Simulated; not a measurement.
**What other settings do to the phonons of BeSi2 (built on the sites of a database entry of CaSi2)**

Wanted: the effect of changed and faulty phonon settings on BeSi2 (built on the sites of a database entry of CaSi2).

Calculated with an electronic-structure code; DFT PBEsol, scalar-relativistic, plane waves, PAW.

The structure was built from a prototype and need not be the compound's stable phase.

## 1. Starting point

It takes space group I4_1/amd (No. 141, tetragonal). The conventional cell has a = 2.614 Å, b = 2.614 Å, c = 21.603 Å, α = 90.00°, β = 90.00°, γ = 90.00°. Nearest to Be lie 8 Si at 2.45 Å. Nearest to Si lie 4 Be at 2.45 Å and 6 Si at 2.55 to 2.61 Å. Farther neighbours are not listed.

## 2. Zone-centre response

The cell comes from relaxations at this level that are not shown. The zone centre is the only wavevector solved here; it holds the modes that light can see, as far as symmetry allows. No field response is asked, since the mesh shows no gap.

input.yaml

```yaml
crystal:
  lattice:
    - [-1.3071564216, 1.3071564216, 10.8013124412]
    - [1.3071564216, -1.3071564216, 10.8013124412]
    - [1.3071564216, 1.3071564216, -10.8013124412]
  atoms:
    - { symbol: Be, position: [0.75, 0.25, 0.5] }
    - { symbol: Be, position: [0.0, 0.0, 0.0] }
    - { symbol: Si, position: [0.3242578467, 0.8242578467, 0.5] }
    - { symbol: Si, position: [0.5742578467, 0.5742578467, 0.0] }
    - { symbol: Si, position: [0.1757421533, 0.6757421533, 0.5] }
    - { symbol: Si, position: [0.4257421533, 0.4257421533, 0.0] }
kpoints:
  mp_grid: { grid: [16, 16, 16] }
hamiltonian:
  xc: pbesol
scf:
  occupations: { method: methfessel_paxton, width: 0.15 }
output:
  eigenvalues: true
phonons:
  method: dfpt
```

Command:

```bash
$ dft run input.yaml --threads 8 --pin off --max-ram 14336MiB --backend cpu --events-out ev --progress --plain --runs-dir out
```

Numbers of over 12 decimals in the logs are rounded to 6 here.

What it wrote:

```text
zone centre: on kpoints.mp_grid the ground state, and the responses unless they are solved on pairs of k-points, stand on 621 of the mesh's 4096 k-points, reduced under 4 symmetry operations, with k and −k counted as one. Each operation leaves every solved displacement unchanged or reverses it
Engine: dft, aarch64-unknown-linux-gnu
Pseudopotentials: kind: paw
Pseudopotential: Be, paw, valence charge 2, recommended cutoff 420 eV (normal), Be.paw
Pseudopotential: Si, paw, valence charge 4, recommended cutoff 420 eV (normal), Si.paw
Functional definition: PBEsol
  exchange = pbesol_x
  correlation = pbesol_c
Crystal: 6 atoms, lattice volume = 73.823 Å³
Basis set: ecut = 420 eV, 1473 PW (Γ), exchange–correlation on 160×160×160 points (8 copies of the dense FFT grid, shifted against one another)
Bands: 16, of which v1, the nominal top of the filled ones, is band 10 counted from 1 (9 counted from 0)
Symmetry: 16 space group operations
k-points: 621 of 4096 (irreducible under 4 space group operations, time reversal used)
Non-local potential: Be, projectors of the file, l = 0: 2, l = 1: 2, l = 2: 1
Non-local potential: Si, projectors of the file, l = 0: 2, l = 1: 2, l = 2: 2
PAW form: soft (Blöchl's): semilocal exchange-correlation on the pseudo side does not see the compensation charge
PAW frozen core: Be, regenerated for the run's functional, and the local potential with it (the file was generated under x = pbe(κ = 0.804, μ = 0.219515), c = pbe(β = 0.066725))
PAW frozen core: Si, regenerated for the run's functional, and the local potential with it (the file was generated under x = pbe(κ = 0.804, μ = 0.219515), c = pbe(β = 0.066725))
PAW one-centre angular grid: Be, 110 points (default); XC on 64 Gauss nodes
PAW one-centre angular grid: Si, 110 points (default); XC on 64 Gauss nodes
Initial density: superposition of atomic densities (neutral atoms: chi_scale 0, normalization atom), corrected by the library's trained network
Initial wavefunctions: pseudopotential atomic-orbital guess
Functional: x = pbesol(κ = 0.804, μ = 0.123457), c = pbesol(β = 0.046)
SCF iter   1: F=—  HF=-2664.803322 eV  |F-HF|=—  |Δ(HF+E_count)|=         —  Δρ=2.80e-3  dr2=9.76e-3  ethr=1.77e-3  ⟨swp⟩=6.0  Hψ=144946  notcnv=0  defer=575
automatic band count: the SCF goes on with 22 bands, as 16 were too few: the levels above may hold too much charge
preconditioner: auto → none  [metal: Δε(μ)=0.009 eV  Ē_g=10.773 eV  σ=0.150 eV  W_gap=0.05  n_scr=6 (ndim 8)  ℏωp=19.3 eV  f_vac=0.000  D(μ)=1.97/eV (n_scr^D=6)  sad-step TF]
SCF iter   2: F=—  HF=-2664.801896 eV  |F-HF|=—  |Δ(HF+E_count)|=   1.43e-3  S|Δr|=    0.00e0  Δρ=1.57e-3  dr2=2.33e-3  ethr=4.88e-5  ⟨swp⟩=1.0  Hψ=18726  notcnv=0  defer=578
SCF iter   3: F=—  HF=-2664.801531 eV  |F-HF|=—  |Δ(HF+E_count)|=   3.65e-4  S|Δr|=    0.00e0  Δρ=6.34e-4  dr2=1.50e-3  ethr=1.16e-5  ⟨swp⟩=2.4  Hψ=16795  notcnv=0  defer=578
SCF iter   4: F=—  HF=-2664.801239 eV  |F-HF|=—  |Δ(HF+E_count)|=   2.92e-4  S|Δr|=    0.00e0  Δρ=2.72e-4  dr2=1.59e-4  ethr=7.50e-6  ⟨swp⟩=1.4  Hψ=12115  notcnv=0  defer=578
SCF iter   5: F=—  HF=-2664.801211 eV  |F-HF|=—  |Δ(HF+E_count)|=   2.87e-5  S|Δr|=    0.00e0  Δρ=1.53e-4  dr2=5.14e-5  ethr=7.95e-7  ⟨swp⟩=1.0  Hψ=10669  notcnv=0  defer=578
SCF iter   6: F=—  HF=-2664.801198 eV  |F-HF|=—  |Δ(HF+E_count)|=   1.31e-5  S|Δr|=    0.00e0  Δρ=2.67e-5  dr2=1.84e-6  ethr=2.57e-7  ⟨swp⟩=2.0  Hψ=14105  notcnv=0  defer=578
SCF iter   7: F=—  HF=-2664.801199 eV  |F-HF|=—  |Δ(HF+E_count)|=   1.26e-6  S|Δr|=    0.00e0  Δρ=8.10e-6  dr2=1.56e-7  ethr=9.22e-9  ⟨swp⟩=2.0  Hψ=14420  notcnv=0  defer=578
SCF iter   8: F=—  HF=-2664.801199 eV  |F-HF|=—  |Δ(HF+E_count)|=   3.75e-8  S|Δr|=    0.00e0  Δρ=1.72e-6  dr2=6.36e-9  ethr=7.82e-10  ⟨swp⟩=2.0  Hψ=13175  notcnv=0  defer=578
SCF iter   9: F=—  HF=-2664.801199 eV  |F-HF|=—  |Δ(HF+E_count)|=   1.36e-9  S|Δr|=    0.00e0  Δρ=4.07e-7  dr2=3.52e-10  ethr=3.18e-11  ⟨swp⟩=2.2  Hψ=14012  notcnv=0  defer=578
SCF iter  10: F=-2664.801199 eV  HF=-2664.801199 eV  |F-HF|=0.00e0  |Δ(HF+E_count)|=  8.64e-11  S|Δr|=    0.00e0  Δρ=1.32e-8  dr2=3.19e-13  ethr=1.00e-12  ⟨swp⟩=8.8  Hψ=80119  notcnv=0
SCF 1 converged in 10 iterations: F = -2664.801199 eV  dr2 = 3.19e-13
  greatest PAW one-centre occupation: 0.654 electrons in one spin orbital (limit 2), on the Si atom at site 5 (counted from 0), in its partial waves of l = 0
DFPT response loops at Γ: preconditioner auto → Kerker (q_TF=auto, 2.195 Å⁻¹) (partly filled bands, converged f_vac=0.000); β = 1.00, the filter's whole step (`scf.mixing.beta` (0.50) is not read by the response loops under this deck's `scf.mixing.preconditioner`; to damp them name `kerker` or `kerker_dos`, under which they read `scf.mixing.beta`, and type it under 1.00, their step now; both keys bind the ground state too); Broyden in place of MSR1
SCF converged after 10 iterations
Stability not checked: this state was not tested for a lower state beside it, because cold or Methfessel-Paxton smearing, or corrected tetrahedra, fill the levels in a way that the test cannot read (fill_not_monotonic; see scf.lower_state_search)
Free energy (F): -2664.801199 eV
Harris-Foulkes:  -2664.801199 eV  (|F-HF|=0.00e0)
Internal energy: -2664.801518 eV  (E = F + TS)
E sigma→0 (E₀):  -2664.801278 eV
Entropy (-TS):   0.000319 eV (0.053 meV/atom)
Fermi energy:    10.221472 eV
--- Per-component energies (eV) ---
  E_band       = 89.150726
  E_kinetic    = 208.207694
  E_local      = 6.236544  (includes V_loc(G=0)·N_el)
  E_nonlocal   = 110.533163
  E_hartree    = 5.007130
  E_xc         = -262.411046
  E_vxc        = -234.726420  (∫ρ·V_xc dr)
  E_paw        = -2108.602782  (= ΣΔE_a)
  E_vpaw       = -11.114540  (= ΣTr[D̂ρ^β])
  E_aug_tail   = 0.000023  (compensation charges beyond the density's cutoff)
  E_ewald      = -623.917550
  E_core_change = 0.145305  (= ΣΔE_core)
  E_smearing   = 0.000319  (= −TS)
  E_closure    = 0.000000  (closes the sum)
  Σ components = -2664.801199   (vs F -2664.801199, Δ=0.00e0)
--- Band table (eV; the first three rows and the last of 621) ---
  k-point 0: bands = [... 6 lower, 8.1215, 13.8393, 14.7806, 14.7806, 14.8387, 14.8387, 15.5208, 16.4724, ... 8 higher]
  k-point 1: bands = [... 6 lower, 8.2448, 13.1638, 13.2763, 13.7752, 13.9422, 14.0155, 15.4333, 15.4694, ... 8 higher]
  k-point 2: bands = [... 6 lower, 8.6070, 11.2349, 11.3523, 12.2159, 12.2918, 14.0001, 14.1070, 14.1991, ... 8 higher]
  k-point 620: bands = [... 6 lower, 10.7278, 10.7278, 14.5650, 14.5650, 15.2618, 15.2618, 16.2196, 16.2196, ... 8 higher]
--- Phonons (Γ-DFPT): 5 representative perturbations + reference, on 621 of 4096 k-points (Σ response iterations 14) ---
  k mesh reduced under 4 symmetry operations, with k and −k counted as one. Each operation leaves every solved displacement unchanged or reverses it
  ASR residual: 1.410e-5 → 0.000e0 eV/Å²; symmetrization residual: 1.309e-7 eV/Å²
  ASR residual per site (eV/Å²): 1.41e-5 1.41e-5 4.94e-6 4.94e-6 4.94e-6 4.94e-6
  Γ frequencies (cm⁻¹): 0.00 0.00 0.00 68.22 68.22 97.70 97.70 118.08 118.08 190.28 213.65 213.65 243.20 246.72 246.72 316.20 388.53 397.87
  non-analytic LO–TO correction: not included (Born effective charges unavailable; polar crystals: no LO–TO splitting at Γ)
```

It took 4.8 min on 8 threads of Arm Neoverse V1, shared host; peak memory 4.1 GiB.

Reading the cycles: dr2 is the Hartree energy of the density residual (eV), the measure of convergence; HF is the Harris–Foulkes estimate of the energy, which meets the free energy F at convergence.

Numbers from this step:

```yaml
volume_per_atom: 12.30 Å³
gap_on_the_k_mesh: 0 eV
sum_rule_residual_before_enforcement: 1.41e-5 eV/Å²
point_group: 4/mmm
highest_optical_mode_at_the_zone_centre_no_lo_to_term: 397.9 cm⁻¹
lowest_optical_zone_centre_mode: 68.22 cm⁻¹
```

Patterns of degenerate modes are one choice out of their space. The modes at Γ (shares of kinetic energy by element, %):

```
mode  frequency (cm⁻¹)  symmetry  Be %  Si %
   1               0.0  acoustic    14    86
   2               0.0  acoustic    14    86
   3               0.0  acoustic    14    86
   4              68.2        Eg    14    86
   5              68.2        Eg    14    86
   6              97.7        Eu     0   100
   7              97.7        Eu     0   100
   8             118.1        Eg     6    94
   9             118.1        Eg     6    94
  10             190.3       B2u     0   100
  11             213.7        Eu    86    14
  12             213.7        Eu    86    14
  13             243.2       B1g    40    60
  14             246.7        Eg    81    19
  15             246.7        Eg    81    19
  16             316.2       A1g     0   100
  17             388.5       B1g    60    40
  18             397.9       A2u    86    14
```

Displacements in mode 4 (68.2 cm⁻¹), the largest set to 1:
```
Be1 -0.02 -0.88  0.00
Be2  0.02  0.88  0.00
Si3 -0.02 -0.76  0.00
Si4  0.01  1.00  0.00
Si5 -0.01 -1.00  0.00
Si6  0.02  0.76  0.00
```

Displacements in mode 14 (246.7 cm⁻¹), the largest set to 1:
```
Be1 -0.05  1.00  0.00
Be2  0.05 -1.00  0.00
Si3  0.00 -0.27  0.00
Si4 -0.01  0.08  0.00
Si5  0.01 -0.08  0.00
Si6  0.00  0.27  0.00
```

Before it was imposed, the acoustic sum rule was missed by 1.4e-5 eV/Å². Small misses are needed for a sound result but don't prove that mesh and cutoff are converged. The lowest optical mode is real, 68.2 cm⁻¹.

## 3. Test: a smaller cell

The change under test: a smaller cell. A smaller cell should stiffen most modes. Against the base run the input also has a 2×2×2 q mesh and a cap on SCF iterations.

Edit input.yaml of step 2 so:

```diff
@@ -2,5 +2,5 @@
   lattice:
-    - [-1.3071564216, 1.3071564216, 10.8013124412]
-    - [1.3071564216, -1.3071564216, 10.8013124412]
-    - [1.3071564216, 1.3071564216, -10.8013124412]
+    - [-1.2417986006, 1.2417986006, 10.2612468191]
+    - [1.2417986006, -1.2417986006, 10.2612468191]
+    - [1.2417986006, 1.2417986006, -10.2612468191]
   atoms:
@@ -18,2 +18,3 @@
   occupations: { method: methfessel_paxton, width: 0.15 }
+  max_iter: 50
 output:
@@ -22 +23,10 @@
   method: dfpt
+  qmesh: [2, 2, 2]
+  temperatures: { t_max: 1000, t_step: 50 }
+  qpath:
+    path:
+      - [[0.0, 0.0, 0.0], [0.0, 0.0, 0.5], [0.25, 0.25, 0.25], [0.0, 0.5, 0.0], [0.0, 0.0, 0.0], [0.5, 0.5, -0.5], [0.25366136, 0.74633864, -0.25366136]]
+      - [[-0.25366136, 0.25366136, 0.25366136], [0.0, 0.0, 0.0]]
+      - [[0.0, 0.0, 0.5], [-0.00732271, 0.00732271, 0.5]]
+      - [[0.5, 0.5, -0.00732271], [0.5, 0.5, -0.5]]
+    npoints: 10
```

What it wrote:

```text
Warning: phonons: the dynamical matrix that this run interpolates holds no multipole term above the dipole-dipole one, and a site of this crystal is no centre of inversion, so its interpolated transverse optical and acoustic branches and sound speeds can stay off near Gamma, and the density of states and the thermodynamics with them. What a run solves at a wave vector of phonons.qpoints, Gamma apart, where the deck admits one, is free of this, and under fd what a larger phonons.supercell samples
Engine: dft, aarch64-unknown-linux-gnu
Pseudopotentials: kind: paw
Pseudopotential: Be, paw, valence charge 2, recommended cutoff 420 eV (normal), Be.paw
Pseudopotential: Si, paw, valence charge 4, recommended cutoff 420 eV (normal), Si.paw
Functional definition: PBEsol
  exchange = pbesol_x
  correlation = pbesol_c
Crystal: 6 atoms, lattice volume = 63.294 Å³
Basis set: ecut = 420 eV, 1227 PW (Γ), exchange–correlation on 144×144×144 points (8 copies of the dense FFT grid, shifted against one another)
Bands: 16, of which v1, the nominal top of the filled ones, is band 10 counted from 1 (9 counted from 0)
Symmetry: 16 space group operations
k-points: 349 of 4096
Non-local potential: Be, projectors of the file, l = 0: 2, l = 1: 2, l = 2: 1
Non-local potential: Si, projectors of the file, l = 0: 2, l = 1: 2, l = 2: 2
PAW form: soft (Blöchl's): semilocal exchange-correlation on the pseudo side does not see the compensation charge
PAW frozen core: Be, regenerated for the run's functional, and the local potential with it (the file was generated under x = pbe(κ = 0.804, μ = 0.219515), c = pbe(β = 0.066725))
PAW frozen core: Si, regenerated for the run's functional, and the local potential with it (the file was generated under x = pbe(κ = 0.804, μ = 0.219515), c = pbe(β = 0.066725))
PAW one-centre angular grid: Be, 110 points (default); XC on 64 Gauss nodes
PAW one-centre angular grid: Si, 110 points (default); XC on 64 Gauss nodes
Initial density: superposition of atomic densities (neutral atoms: chi_scale 0, normalization atom), corrected by the library's trained network
Initial wavefunctions: pseudopotential atomic-orbital guess
Functional: x = pbesol(κ = 0.804, μ = 0.123457), c = pbesol(β = 0.046)
SCF iter   1: F=—  HF=-2664.167879 eV  |F-HF|=—  |Δ(HF+E_count)|=         —  Δρ=3.80e-3  dr2=1.14e-2  ethr=1.77e-3  ⟨swp⟩=6.1  Hψ=81730  notcnv=0  defer=401
automatic band count: the SCF goes on with 22 bands, as 16 were too few: they end inside the smearing window of the response
preconditioner: auto → none  [metal: Δε(μ)=0.012 eV  Ē_g=11.929 eV  σ=0.150 eV  W_gap=0.07  n_scr=6 (ndim 8)  ℏωp=20.9 eV  f_vac=0.000  D(μ)=1.63/eV (n_scr^D=6)  sad-step TF]
SCF iter   2: F=—  HF=-2664.165643 eV  |F-HF|=—  |Δ(HF+E_count)|=   2.24e-3  S|Δr|=    0.00e0  Δρ=2.22e-3  dr2=3.22e-3  ethr=5.69e-5  ⟨swp⟩=1.0  Hψ=10472  notcnv=0  defer=400
SCF iter   3: F=—  HF=-2664.164975 eV  |F-HF|=—  |Δ(HF+E_count)|=   6.68e-4  S|Δr|=    0.00e0  Δρ=7.34e-4  dr2=1.62e-3  ethr=1.61e-5  ⟨swp⟩=2.3  Hψ=9442  notcnv=0  defer=400
SCF iter   4: F=—  HF=-2664.164636 eV  |F-HF|=—  |Δ(HF+E_count)|=   3.39e-4  S|Δr|=    0.00e0  Δρ=2.76e-4  dr2=1.17e-4  ethr=8.08e-6  ⟨swp⟩=1.5  Hψ=6892  notcnv=0  defer=400
SCF iter   5: F=—  HF=-2664.164610 eV  |F-HF|=—  |Δ(HF+E_count)|=   2.66e-5  S|Δr|=    0.00e0  Δρ=1.34e-4  dr2=2.70e-5  ethr=5.86e-7  ⟨swp⟩=1.2  Hψ=6338  notcnv=0  defer=400
SCF iter   6: F=—  HF=-2664.164601 eV  |F-HF|=—  |Δ(HF+E_count)|=   9.09e-6  S|Δr|=    0.00e0  Δρ=2.05e-5  dr2=7.85e-7  ethr=1.35e-7  ⟨swp⟩=2.1  Hψ=8050  notcnv=0  defer=400
SCF iter   7: F=—  HF=-2664.164614 eV  |F-HF|=—  |Δ(HF+E_count)|=   1.32e-5  S|Δr|=    0.00e0  Δρ=6.11e-6  dr2=6.36e-8  ethr=3.92e-9  ⟨swp⟩=2.1  Hψ=8515  notcnv=0  defer=400
SCF iter   8: F=—  HF=-2664.164614 eV  |F-HF|=—  |Δ(HF+E_count)|=   1.61e-8  S|Δr|=    0.00e0  Δρ=1.45e-6  dr2=3.23e-9  ethr=3.18e-10  ⟨swp⟩=1.9  Hψ=7515  notcnv=0  defer=400
SCF iter   9: F=—  HF=-2664.164614 eV  |F-HF|=—  |Δ(HF+E_count)|=  8.19e-10  S|Δr|=    0.00e0  Δρ=1.72e-7  dr2=4.58e-11  ethr=1.61e-11  ⟨swp⟩=2.4  Hψ=8278  notcnv=0  defer=400
SCF iter  10: F=-2664.164614 eV  HF=-2664.164614 eV  |F-HF|=2.27e-12  |Δ(HF+E_count)|=  1.41e-11  S|Δr|=    0.00e0  Δρ=3.43e-9  dr2=1.37e-14  ethr=1.00e-12  ⟨swp⟩=9.7  Hψ=40157  notcnv=0
SCF 1 converged in 10 iterations: F = -2664.164614 eV  dr2 = 1.37e-14
[...]
eigensolver tolerance schedule: the retry pair's looser diagonalisation over-reported the residual by 661313.41 of it (diagonalisation noise at an unbounded share of the residual, at the tolerance the schedule requests for it); recorded, not acted on — ethr = c·dr2/N_el stays at c = 1.0e-1
[...]
SCF 2 converged in 5 iterations: F = -2664.164614 eV  dr2 = 8.94e-12
[...]
phonons: the bands overlap, so this run is a metal and interpolates without the dipole-dipole term. If the crystal is really an insulator or semiconductor, its LO-TO splitting is missing
NSCF: frozen V_eff on 349 k-points
NSCF: frozen V_eff on 621 k-points
DFPT response loops at q = (0, 0, 0) (fractional): preconditioner auto → Kerker (q_TF=auto, 2.252 Å⁻¹) (partly filled bands, converged f_vac=0.000); β = 1.00, the filter's whole step (`scf.mixing.beta` (0.50) is not read by the response loops under this deck's `scf.mixing.preconditioner`; to damp them name `kerker` or `kerker_dos`, under which they read `scf.mixing.beta`, and type it under 1.00, their step now; both keys bind the ground state too); Broyden in place of MSR1
NSCF: frozen V_eff on 2196 k-points
DFPT response loops at q = (0, 0, -0.5) (fractional): mixed as the last ones told, above
```

The job ended after 7.2 min (8 threads; peak memory 4.2 GiB).

The run was cut off at the time limit after its SCF cycle had converged; no result of it is taken.

The program's message: “Warning: rende”

The fault put into the input: a cell 5 % too short on each side.

(Continued in part 2 of 2.)

[Logs are printed without paths, hosts, clocks, repeated set-up lines and the standing remarks that a program may print on its own settings, such as how far it seeks lower states.]

[Hosts, paths, dates, database ids (printed as entryN), source tags and the programs' standing remarks are cut or masked in the printed files.]
